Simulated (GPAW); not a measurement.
Core-hole calculation of the Te K edge in zinc-blende (ZnTe)₁₋ₓ(CdTe)ₓ at x = 1. The structure is cubic, space group F-43m (No. 216). Conventional cell: a = 6.481 Å, b = 6.481 Å, c = 6.481 Å, α = 90.00°, β = 90.00°, γ = 90.00°. Nearest to Cd lie 4 Te at 2.81 Å. Nearest to Te lie 4 Cd at 2.81 Å. 16-atom zinc-blende cell, 8 of 8 Zn sites taken by Cd at random, lattice constants typed for the ends and interpolated (Vegard). Farther neighbours and most contacts between anions are not listed. The calculation used X-ray absorption from dipole matrix elements to empty bands, plane-wave PAW LDA (and 1 further level or step) in GPAW 26.7.0, with absorber element Te, edge K, core hole XCH, cutoff 400 eV, 3×3×3 k-mesh, smearing width 0.04 eV, charge keyword -1 e, hole distance 9.166 Å, k mesh spectrum 3×3×3, empty bands 277, broadening Gaussian full width 9.89 eV, core width tabulated 9.89 eV in one of its runs. The absorber and edge are Te K, atom 2 of the ground-state input (counted from 1). The surroundings are 4 Cd at 2.81 Å (tetrahedral) and the highest intensity below 24 eV is 6.8 eV above the zero, height 1.12. It took 3 runs, 7.5 min in all on 4 MPI ranks of Arm Neoverse V2, shared host (the runs of this entry). The Te K edge of atom 2, with 4 Cd at 2.81 Å (tetrahedral), has its highest intensity of the first 24 eV at 6.8 eV above the zero, 1.1 times the mean level of the first 20 eV (Gaussian full width 9.89 eV). The script folds with a Gaussian, whereas the core hole's own line is a Lorentzian, so the onset is too steep and the first peak too high.

[Hosts, paths, dates, database ids (printed as entryN), source tags and the programs' standing remarks are cut or masked in the printed files.]

[Lists of maxima count a maximum above −3 eV only where it reaches 4 % of the highest in the window and stands out from its surroundings by 2 % of it (1.5 % where it reaches 55 %); shoulders and weaker maxima are passed over, and of the rest the first, up to two pre-edge ones and the few strongest are named.]
